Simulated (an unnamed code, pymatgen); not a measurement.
## What does NaMn look like in a diffractometer?

Space group Pm-3m (no. 221), a = 3.5999 Å.

| site | atom | x | y | z |
| --- | --- | --- | --- | --- |
| 1b | Mn | 1/2 | 1/2 | 1/2 |
| 1a | Na | 0 | 0 | 0 |

A made-up structure: cell and coordinates come from a PBE relaxation of a made-up starting structure.

Q: Which lines appear with Mo Kα1 X-rays, λ = 0.7093 Å between 0° and 60°, and how strong are they (lines of intensity 0.1 or more; isotropic B of 0.82 Å² (Mn) and 1.01 Å² (Na))?

```tsv
2θ (°)	d (Å)	I	hkl
11.307	3.5999	20.1	100
16.017	2.5455	100.0	110
19.649	2.0784	5.6	111
22.727	1.8000	16.8	200
25.452	1.6099	7.2	210
27.928	1.4697	31.9	211
32.359	1.2728	8.8	220
34.381	1.2000	3.1	221, 300
36.304	1.1384	10.6	310
38.142	1.0854	1.7	311
39.909	1.0392	2.3	222
41.612	0.9984	1.2	320
43.260	0.9621	9.0	321
46.415	0.9000	0.8	400
47.932	0.8731	1.2	322, 410
49.413	0.8485	3.3	411, 330
50.862	0.8259	0.5	331
52.281	0.8050	1.6	420
53.674	0.7856	0.7	421
55.043	0.7675	1.2	332
57.714	0.7348	1.0	422
59.021	0.7200	0.3	430, 500
```

The strongest lines are 110 at 16.02°, 211 at 27.93° and 100 at 11.31°. These are simulated lines (pymatgen; kinematic powder X-ray diffraction, neutral independent atoms without anomalous dispersion, Lorentz-polarisation factor of an unpolarised beam without monochromator).

Intensity goes as |F|² × multiplicity × Lorentz-polarisation factor, with F = Σ f exp(−B s²) × Σ exp 2πi(hx + ky + lz) over the elements, s = sin θ/λ (f in electrons):

| hkl | s (Å⁻¹) | Mn: f·T × phase sum | Na: f·T × phase sum | abs F | m | LP | I |
| --- | --- | --- | --- | --- | --- | --- | --- |
| 110 | 0.196 | 18.55 × (1.00) | 8.05 × (1.00) | 26.6 | 12 | 100.1 | 100.0 |
| 400 | 0.556 | 7.64 × (1.00) | 2.68 × (1.00) | 10.3 | 6 | 10.3 | 0.8 |
| 111 | 0.241 | 16.83 × (-1.00) | 7.29 × (1.00) | 9.5 | 8 | 65.8 | 5.6 |

For 110, |F| is 100 % of what all atoms in phase would give; for 111 it is 40 %.

What the underlying runs cost (NaMn), all on 4 threads of Arm Neoverse V1, shared host:

| program | run | level | atoms | k-mesh | cutoff | wall time |
| --- | --- | --- | --- | --- | --- | --- |
| pymatgen | X-ray powder pattern | – | – | – | – | 1.3 s |
| unnamed code | cell relaxation | PBE, spin-polarised | 2 | 8×8×8 | 420 eV | 5.3 s |

[Logs are printed without paths, hosts, clocks, repeated set-up lines and the standing remarks that a program may print on its own settings, such as how far it seeks lower states.]

[A formula made up here can match a known compound.]
